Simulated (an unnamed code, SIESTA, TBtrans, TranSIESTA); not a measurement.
# Transport through Pb(111) with the stacking steps - - -

Aim: how much does the transmission of Pb(111) with the stacking steps - - - hang on the level of theory, and what does each level cost? The current runs along the third cell vector; the first and last atoms are layers of the leads.

Method: PBE, numerical atomic orbitals (DZP), PseudoDojo norm-conserving files converted to PSML; other levels are named step by step, in the first sound run; inputs show where later runs differ, in SIESTA 5.4.2, TranSIESTA 5.4.2, TBtrans 5.4.2 and the unnamed code.

## (1) Starting point

The cell holds 15 atoms: 15 Pb. Its edges and angles: a = 3.557 Å, b = 3.557 Å, c = 43.561 Å, α = 90.0°, β = 90.0°, γ = 60.0°. Regions: left electrode layer, 3 atoms (3 Pb); scattering region, 9 atoms (9 Pb); right electrode layer, 3 atoms (3 Pb). The structure's axis is c.

Structure file:

```xyz
15
Lattice="3.5567 0.0000 0.0000 1.7784 3.0802 0.0000 0.0000 0.0000 43.5611" Properties=species:S:1:pos:R:3 pbc="T T T"
Pb    0.0000    0.0000    1.4520
Pb    1.7784    1.0267    4.3561
Pb    3.5567    2.0535    7.2602
Pb    0.0000    0.0000   10.1643
Pb    1.7784    1.0267   13.0683
Pb    3.5567    2.0535   15.9724
Pb    1.7784    1.0267   18.8765
Pb    0.0000    0.0000   21.7805
Pb    3.5567    2.0535   24.6846
Pb    0.0000    0.0000   27.5887
Pb    1.7784    1.0267   30.4928
Pb    3.5567    2.0535   33.3968
Pb    0.0000    0.0000   36.3009
Pb    1.7784    1.0267   39.2050
Pb    3.5567    2.0535   42.1090
```

## (2) The electrode

The half-infinite leads enter through self-energies, which come from the Hamiltonian of one bulk principal layer. This run also gives the lead's Fermi level, to which the junction is matched.

ELEC.fdf reads:

```
SystemLabel ELEC
NumberOfAtoms 3
NumberOfSpecies 1
%block ChemicalSpeciesLabel
  1 82 Pb
%endblock ChemicalSpeciesLabel
LatticeConstant 1.0 Ang
%block LatticeVectors
  3.556747 0.000000 0.000000
  1.778374 3.080233 0.000000
  0.000000 0.000000 8.712216
%endblock LatticeVectors
AtomicCoordinatesFormat Ang
%block AtomicCoordinatesAndAtomicSpecies
  0.000000 0.000000 1.452036 1
  1.778374 1.026744 4.356108 1
  3.556747 2.053489 7.260180 1
%endblock AtomicCoordinatesAndAtomicSpecies
XC.Functional GGA
XC.Authors PBE
PAO.BasisSize DZP
PAO.EnergyShift 0.01 Ry
PAO.SplitNorm 0.15
Mesh.Cutoff 250 Ry
ElectronicTemperature 300 K
Spin non-polarized
MaxSCFIterations 200
SCF.MustConverge true
SCF.DM.Tolerance 0.0001
SCF.H.Tolerance 0.001 eV
SCF.Mixer.Method Pulay
SCF.Mixer.Weight 0.05
SCF.Mixer.History 10
WriteMullikenPop 1
%block kgrid.MonkhorstPack
  8 0 0 0.0
  0 8 0 0.0
  0 0 12 0.0
%endblock kgrid.MonkhorstPack
Diag.ParallelOverK true
TS.HS.Save true
TS.DE.Save true
```

The run is started by

```console
> OMP_NUM_THREADS=1 mpirun -n 4 siesta ELEC.fdf > dzp.lead.out
```

The log of the run:

```text
[set-up: chosen lines alone; mixer, timer, moment and ruler lines and repeats of a warning are left out throughout]
                           *  WELCOME TO SIESTA  *
reinit: Reading from file ELEC.fdf
reinit: System Label: ELEC
Semicore shell(s) with 10 electrons included in the valence for Pb
%block PAO.Basis                 # Define Basis set
# WARNING: This information might be incomplete!
Pb                    4                    # Species label, number of l-shells
 n=6   0   2                         # n, l, Nzeta
   5.458      3.944
   1.000      1.000
 n=6   1   2                         # n, l, Nzeta
   7.641      5.652
   1.000      1.000
 n=5   2   1                         # n, l, Nzeta
   3.677
   1.000
 n=6   2   1                         # n, l, Nzeta
   7.641
   1.000
%endblock PAO.Basis
siesta: System type = bulk
initatomlists: Number of atoms, orbitals, and projectors:      3    54    54
redata: Spin configuration                          = none
redata: Mesh Cutoff                                 =   250.0000 Ry
redata: Max. number of SCF Iter                     =      200
Total number of electrons:    42.000000
siesta: k-grid: Number of k-points = 424
Attempting to read DM from file... Failed...
InitMesh: MESH = 30 x 30 x 90 = 81000
InitMesh: Mesh cutoff (required, used) =   250.000   262.167 Ry
[...]
iscf     Eharris(eV)        E_KS(eV)     FreeEng(eV)     dDmax    Ef(eV) dHmax(eV)
   scf:    1    -5745.546641    -5742.723402    -5742.726873  0.570394 -2.937749  2.752576
   scf:    2    -5742.855246    -5742.789695    -5742.793188  0.013260 -2.954344  2.556273
   scf:    3    -5743.478143    -5743.188283    -5743.192685  0.144476 -3.173469  0.051900
   scf:    4    -5743.185290    -5743.187067    -5743.191554  0.008978 -3.191943  0.142008
   scf:    5    -5743.189409    -5743.188369    -5743.192788  0.006444 -3.184946  0.016920
   scf:    6    -5743.188417    -5743.188395    -5743.192805  0.000768 -3.184091  0.002171
   scf:    7    -5743.188398    -5743.188397    -5743.192805  0.000075 -3.184047  0.000715
SCF Convergence by DM+H criterion
max |DM_out - DM_in|         :     0.0000753683
max |H_out - H_in|      (eV) :     0.0007151718
SCF cycle converged after 7 iterations
[...]
siesta: E_KS(eV) =            -5743.1884
[...]
Max    0.000001    constrained
[...]
siesta: Final energy (eV):
siesta:  Band Struct. =    -711.691123
siesta:       Kinetic =    2800.461458
siesta:       Hartree =    1054.896108
siesta:         Edftu =       0.000000
siesta:       Eso     =       0.000000
siesta:    Ext. field =       0.000000
siesta:         Exch. =   -1524.682756
siesta:         Corr. =    -104.254644
siesta:     Bulk bias =       0.000000
siesta:   Exch.-corr. =   -1628.937399
siesta:  Ion-electron =   -4697.634929
siesta:       Ion-ion =   -3271.973634
siesta:       Ekinion =       0.000000
siesta: D3 dispersion =       0.000000
siesta:         Total =   -5743.188397
siesta:         Fermi =      -3.184047
[...]
WARNING: BASIS_ENTHALPY and BASIS_HARRIS_ENTHALPY files are deprecated. They will be removed in future releases.
[...]
Mulliken Atomic Populations:
Atom #   charge [q] valence [e]  Species
     1    -0.000000   14.000000  Pb
     2     0.000000   14.000000  Pb
     3     0.000000   14.000000  Pb
--------------------
 Total     0.000000
[...]
Job completed
Job completed
```

Wall time 4.7 s (4 MPI ranks of Arm Neoverse V2, shared host); peak memory 0.66 GiB.

Numbers from this step:

```yaml
free_energy: -5743.1928 eV
fermi_energy: -3.184 eV
orbitals: 54
largest_coupling_past_the_next_principal_layer: 0 eV
```

SIESTA lists orbital radii in bohr. The longest on the lead's atoms, 7.64 bohr, is 4.04 Å, so two such orbitals overlap up to 8.09 Å; the nearest atoms of layers two apart are 11.80 Å apart. The projectors of the pseudopotentials let the Hamiltonian reach a little farther than the overlap.

The open system couples each principal layer to its neighbours alone. The stored Hamiltonian has no element past the next layer.

## (3) The junction at zero bias, case PBE, DZP

This step: PBE, numerical atomic orbitals (DZP), PseudoDojo norm-conserving files converted to PSML; open system by non-equilibrium Green functions (TranSIESTA 5.4.2).

The scattering region is made self-consistent with the leads attached; the density comes from a contour in the complex plane, and the charge is free to flow in or out.

DEV.fdf reads:

```
SystemLabel DEV
NumberOfAtoms 15
NumberOfSpecies 1
%block ChemicalSpeciesLabel
  1 82 Pb
%endblock ChemicalSpeciesLabel
LatticeConstant 1.0 Ang
%block LatticeVectors
  3.556747 0.000000 0.000000
  1.778374 3.080233 0.000000
  0.000000 0.000000 43.561078
%endblock LatticeVectors
AtomicCoordinatesFormat Ang
%block AtomicCoordinatesAndAtomicSpecies
  0.000000 0.000000 1.452036 1
  1.778374 1.026744 4.356108 1
  3.556747 2.053489 7.260180 1
  0.000000 0.000000 10.164251 1
  1.778374 1.026744 13.068323 1
  3.556747 2.053489 15.972395 1
  1.778374 1.026744 18.876467 1
  0.000000 0.000000 21.780539 1
  3.556747 2.053489 24.684611 1
  0.000000 0.000000 27.588683 1
  1.778374 1.026744 30.492754 1
  3.556747 2.053489 33.396826 1
  0.000000 0.000000 36.300898 1
  1.778374 1.026744 39.204970 1
  3.556747 2.053489 42.109042 1
%endblock AtomicCoordinatesAndAtomicSpecies
XC.Functional GGA
XC.Authors PBE
PAO.BasisSize DZP
PAO.EnergyShift 0.01 Ry
PAO.SplitNorm 0.15
Mesh.Cutoff 250 Ry
ElectronicTemperature 300 K
Spin non-polarized
MaxSCFIterations 200
SCF.MustConverge true
SCF.DM.Tolerance 0.002
SCF.H.Tolerance 0.03 eV
TS.SCF.DM.Tolerance 0.0001
TS.SCF.H.Tolerance 2.205e-04 Ry
SCF.Mixer.Method Pulay
SCF.Mixer.Weight 0.05
SCF.Mixer.History 10
WriteMullikenPop 1
%block kgrid.MonkhorstPack
  8 0 0 0.0
  0 8 0 0.0
  0 0 2 0.0
%endblock kgrid.MonkhorstPack
%block TS.Elecs
  Left
  Right
%endblock TS.Elecs
%block TS.Elec.Left
  HS ELEC.TSHS
  DM-init bulk
  chemical-potential Left
  semi-inf-direction -A3
  electrode-position 1
  bulk true
  Eta 0.0001 eV
  Out-of-core true
  tbt.Out-of-core false
%endblock TS.Elec.Left
%block TS.Elec.Right
  HS ELEC.TSHS
  DM-init bulk
  chemical-potential Right
  semi-inf-direction +A3
  electrode-position end -1
  bulk true
  Eta 0.0001 eV
  Out-of-core true
  tbt.Out-of-core false
%endblock TS.Elec.Right
%block TS.ChemPots
  Left
  Right
%endblock TS.ChemPots
%block TS.ChemPot.Left
  mu V/2
  contour.eq
    begin
      C-Left
      T-Left
    end
%endblock TS.ChemPot.Left
%block TS.Contour.C-Left
  part circle
  from -40.0 eV + V/2 to -10 kT + V/2
  points 25
  method g-legendre
%endblock TS.Contour.C-Left
%block TS.Contour.T-Left
  part tail
  from prev to inf
  points 10
  method g-fermi
%endblock TS.Contour.T-Left
%block TS.ChemPot.Right
  mu -V/2
  contour.eq
    begin
      C-Right
      T-Right
    end
%endblock TS.ChemPot.Right
%block TS.Contour.C-Right
  part circle
  from -40.0 eV - V/2 to -10 kT - V/2
  points 25
  method g-legendre
%endblock TS.Contour.C-Right
%block TS.Contour.T-Right
  part tail
  from prev to inf
  points 10
  method g-fermi
%endblock TS.Contour.T-Right
TS.Elecs.Neglect.Principal true
TS.Contours.Eq.Pole 2.5 eV
%block TS.Contours.nEq
  neq
%endblock TS.Contours.nEq
%block TS.Contour.nEq.neq
  part line
  from -|V|/2 - 5 kT to |V|/2 + 5 kT
  delta 0.02 eV
  method mid-rule
%endblock TS.Contour.nEq.neq
Diag.ParallelOverK true
SaveElectrostaticPotential true
DM.UseSaveDM true
SolutionMethod transiesta
TS.Voltage 0 eV
TS.SCF.dQ.Converge false
TS.Contours.nEq.Eta 0.005 eV
```

The run is started by

```console
> OMP_NUM_THREADS=1 mpirun -n 4 siesta DEV.fdf > dzp.scf0.out
```

The log of the run:

```text
[set-up: chosen lines alone; mixer, timer, moment and ruler lines and repeats of a warning are left out throughout]
                           *  WELCOME TO SIESTA  *
reinit: Reading from file DEV.fdf
reinit: System Label: DEV
Semicore shell(s) with 10 electrons included in the valence for Pb
# WARNING: This information might be incomplete!
siesta: System type = bulk
initatomlists: Number of atoms, orbitals, and projectors:     15   270   270
redata: Spin configuration                          = none
redata: Mesh Cutoff                                 =   250.0000 Ry
redata: Max. number of SCF Iter                     =      200
Total number of electrons:   210.000000
siesta: k-grid: Number of k-points = 77
Electrode: Left has very few k-points in the semi-infinite direction, at least 20 is recommended.
ts: Voltage                                         =    0.0000 Volts
ts: Electronic temperature                          =  300.000000 K
ts: Solution method                                 =    BTD
ts:           >> Electrodes <<
ts: >> Left
ts:   Semi-infinite direction for electrode         = negative wrt. E3
ts:   Chemical shift                                =    0.000000 eV
ts:   Electronic temperature                        =  300.000000 K
ts:   Bulk H, S in electrode region                 =    T
ts: >> Right
ts:   Semi-infinite direction for electrode         = positive wrt. E3
ts:   Chemical shift                                =    0.000000 eV
ts:   Electronic temperature                        =  300.000000 K
ts:   Bulk H, S in electrode region                 =    T
ts:            >> Residual contour <<
ts:    Number of poles                              =   16
ts:          >> Equilibrium contour <<
 Left principal cell is perfect!
 Right principal cell is perfect!
Attempting to read DM, EDM from TSDE file... Failed...
Attempting to read DM from file... Failed...
transiesta: Initialization run using siesta
InitMesh: MESH = 30 x 30 x 432 = 388800
InitMesh: Mesh cutoff (required, used) =   250.000   262.167 Ry
[...]
iscf     Eharris(eV)        E_KS(eV)     FreeEng(eV)     dDmax    Ef(eV) dHmax(eV)
   scf:    1   -28727.678808   -28713.585172   -28713.600364  0.569601 -2.905006  3.432241
   scf:    2   -28714.227190   -28713.912122   -28713.927228  0.014092 -2.949224  4.355895
   scf:    3   -28712.713176   -28713.404451   -28713.419231  0.013724 -2.885754 11.657952
   scf:    4   -28717.408731   -28715.719429   -28715.734412  0.120695 -3.383148  1.444487
   scf:    5   -28716.032761   -28715.896250   -28715.911220  0.033013 -3.548729  0.704862
   scf:    6   -28715.913487   -28715.909422   -28715.924420  0.013242 -3.604396  0.391737
   scf:    7   -28715.912101   -28715.911602   -28715.926593  0.005120 -3.584851  0.070789
   scf:    8   -28715.911727   -28715.911699   -28715.926689  0.000306 -3.586226  0.069636
   scf:    9   -28715.911838   -28715.911852   -28715.926838  0.001838 -3.596405  0.050787
   scf:   10   -28715.911754   -28715.911849   -28715.926837  0.001407 -3.590108  0.029588
SCF Convergence by DM+H criterion
max |DM_out - DM_in|         :     0.0014067797
max |H_out - H_in|      (eV) :     0.0295877146
SCF cycle converged after 10 iterations
[...]
*  WELCOME TO TRANSIESTA  *
[...]
transiesta: Initializing bulk DM in electrodes.
[...]
transiesta: Charge distribution, target =    210.00000
Total charge                  [Q]  :    209.99902
Device                        [D]  :    125.44825
Left                          [E1] :    41.44715
Left                 / device [C1] :     0.55185
Right                         [E2] :    41.44715
Right                / device [C2] :     0.55178
Other                         [O]  :      0.55285
Excess charge                [dQ]  : -9.76281E-04
ts-q:         D        E1        C1        E2        C2         dQ
ts-q:   125.641    41.447     0.720    41.447     0.691  0.499E+00
[...]
iscf     Eharris(eV)        E_KS(eV)     FreeEng(eV)     dDmax    Ef(eV) dHmax(eV)
ts-scf:    1   -31987.929022   -31985.159090   -31985.159090  0.110907 -3.590108  7.797397
ts-q:   133.749    41.447   -18.199    41.447    -2.453 -0.135E+02
ts-scf:    2   -22787.690337   -28567.876233   -28567.876233 11.434304 -3.590108472.245777
ts-q:   275.932    41.447     0.591    41.447  -305.813 -0.156E+03
ts-scf:    3  1905439.011186   625748.894120   625748.894120234.943219 -3.590108**********
ts-q:   125.426    41.447     0.407    41.447     0.502 -0.217E+00
ts-scf:    4   -32842.963975   -31979.015447   -31979.015447235.960680 -3.590108  6.707380
ts-q:   125.399    41.447     0.464    41.447     0.493 -0.197E+00
ts-scf:    5   -31980.389296   -31979.746243   -31979.746243  0.015966 -3.590108  4.310790
ts-q:   125.434    41.447     0.501    41.447     0.555 -0.628E-01
ts-scf:    6   -31982.405015   -31981.115756   -31981.115756  0.023134 -3.590108  3.918073
ts-q:   125.465    41.447     0.537    41.447     0.577  0.259E-01
[... further lines left out ...]
ts-q:   125.453    41.447     0.553    41.447     0.554  0.676E-02
ts-scf:   24   -31982.365414   -31981.949416   -31981.949416  0.016803 -3.590108  0.268292
ts-q:   125.452    41.447     0.554    41.447     0.551  0.518E-02
ts-scf:   25   -31981.916217   -31981.933401   -31981.933401  0.000902 -3.590108  0.063604
ts-q:   125.451    41.447     0.555    41.447     0.548  0.150E-02
ts-scf:   26   -31981.859424   -31981.897524   -31981.897524  0.001310 -3.590108  0.190756
ts-q:   125.453    41.447     0.555    41.447     0.552  0.721E-02
ts-scf:   27   -31981.990041   -31981.943004   -31981.943004  0.002604 -3.590108  0.076859
ts-q:   125.452    41.447     0.555    41.447     0.551  0.487E-02
ts-scf:   28   -31981.900482   -31981.922286   -31981.922286  0.000865 -3.590108  0.017522
ts-q:   125.452    41.447     0.555    41.447     0.551  0.473E-02
ts-scf:   29   -31981.923766   -31981.923056   -31981.923056  0.000360 -3.590108  0.028737
ts-q:   125.452    41.447     0.555    41.447     0.551  0.544E-02
ts-scf:   30   -31981.934065   -31981.928422   -31981.928422  0.000231 -3.590108  0.014197
ts-q:   125.452    41.447     0.555    41.447     0.551  0.511E-02
ts-scf:   31   -31981.916326   -31981.922446   -31981.922446  0.000205 -3.590108  0.007430
ts-q:   125.452    41.447     0.555    41.447     0.551  0.505E-02
ts-scf:   32   -31981.921556   -31981.922013   -31981.922013  0.000079 -3.590108  0.003990
ts-q:   125.452    41.447     0.555    41.447     0.551  0.496E-02
ts-scf:   33   -31981.916061   -31981.919057   -31981.919057  0.000094 -3.590108  0.007048
ts-q:   125.452    41.447     0.554    41.447     0.551  0.498E-02
ts-scf:   34   -31981.920615   -31981.919831   -31981.919831  0.000107 -3.590108  0.001592
ts-q:   125.452    41.447     0.554    41.447     0.551  0.498E-02
ts-scf:   35   -31981.920025   -31981.919927   -31981.919927  0.000039 -3.590108  0.002628
SCF Convergence by DM+H criterion
max |DM_out - DM_in|         :     0.0000394416
max |H_out - H_in|      (eV) :     0.0026278122
     Q(TS) - Q(dev)          :     0.0049822408
SCF cycle converged after 35 iterations
[...]
siesta: E_KS(eV) =           -28715.9326
[...]
Max    0.124040    constrained
[...]
Max    0.124040    constrained
[...]
transiesta: Charge distribution, target =    210.00000
Total charge                  [Q]  :    210.00498
Device                        [D]  :    125.45225
Left                          [E1] :    41.44715
Left                 / device [C1] :     0.55442
Right                         [E2] :    41.44715
Right                / device [C2] :     0.55117
Other                         [O]  :      0.55285
Excess charge                [dQ]  :  4.98224E-03
[...]
siesta: Final energy (eV):
siesta:  Band Struct. =   -3646.035185
siesta:       Kinetic =   14002.470260
siesta:       Hartree =    5187.013087
siesta:         Edftu =       0.000000
siesta:       Eso     =       0.000000
siesta:    Ext. field =       0.000000
siesta:         Exch. =   -7623.491992
siesta:         Corr. =    -521.284673
siesta:     Bulk bias =       0.000000
siesta:   Exch.-corr. =   -8144.776665
siesta:  Ion-electron =  -23400.872607
siesta:       Ion-ion =  -16359.766658
siesta:       Ekinion =       0.000000
siesta: D3 dispersion =       0.000000
siesta:         Total =  -28715.932584
ts:         E-dN  =       0.000000
ts:     Band Stru =   -2191.294455
ts:       Kinetic =    8405.255623
ts:      Ion-elec =  -21069.645314
ts:         Total =  -31981.919927
siesta:         Fermi =      -3.590108
siesta: Atomic forces (eV/Ang):
siesta:      1    0.000000    0.000000   -0.003598
siesta:      2    0.000000    0.000000   -0.002905
siesta:      3   -0.000002   -0.000002   -0.093128
siesta:      4    0.000000    0.000000    0.031699
siesta:      5   -0.000001    0.000000   -0.059342
siesta:      6   -0.000003   -0.000003   -0.018637
siesta:      7   -0.000001   -0.000000    0.122620
siesta:      8    0.000001    0.000000   -0.124040
siesta:      9    0.000004    0.000002    0.017817
siesta:     10    0.000001    0.000000    0.063165
siesta:     11   -0.000001    0.000000   -0.044297
siesta:     12   -0.000000   -0.000000    0.023792
siesta:     13    0.000003    0.000002    0.076085
siesta:     14   -0.000000    0.000000    0.006937
siesta:     15    0.000000   -0.000001    0.003761
siesta: ----------------------------------------
siesta:    Tot    0.000001    0.000000   -0.000071
[...]
WARNING: BASIS_ENTHALPY and BASIS_HARRIS_ENTHALPY files are deprecated. They will be removed in future releases.
[...]
Mulliken Atomic Populations:
Atom #   charge [q] valence [e]  Species
     1    -0.000000   14.000000  Pb
     2    -0.000055   14.000055  Pb
     3    -0.000727   14.000727  Pb
     4    -0.001789   14.001789  Pb
     5     0.002107   13.997893  Pb
     6    -0.002562   14.002562  Pb
     7     0.000748   13.999252  Pb
     8     0.000718   13.999282  Pb
     9    -0.002679   14.002679  Pb
    10     0.002052   13.997948  Pb
    11    -0.001514   14.001514  Pb
    12    -0.002120   14.002120  Pb
    13     0.000852   13.999148  Pb
    14    -0.000013   14.000013  Pb
    15     0.000000   14.000000  Pb
--------------------
 Total    -0.004982
[...]
Job completed
Job completed
```

Wall time 91 s (4 MPI ranks); peak memory 0.9 GiB.

Numbers from this step:

| Property | Result |
| --- | --- |
| orbitals | 270 |
| excess charge of the open region | 0.00498 e |

The open region is not held to a fixed charge; it ends 0.0050 electron over neutrality, which is small.

[end of part 1 of 4]

[Logs are printed without paths, hosts, clocks, repeated set-up lines and the standing remarks that a program may print on its own settings, such as how far it seeks lower states.]

[Hosts, paths, dates, database ids (printed as entryN), source tags and the programs' standing remarks are cut or masked in the printed files.]

[The hand estimate by Mott's formula is printed only where it lies within 25 % of the full integral.]
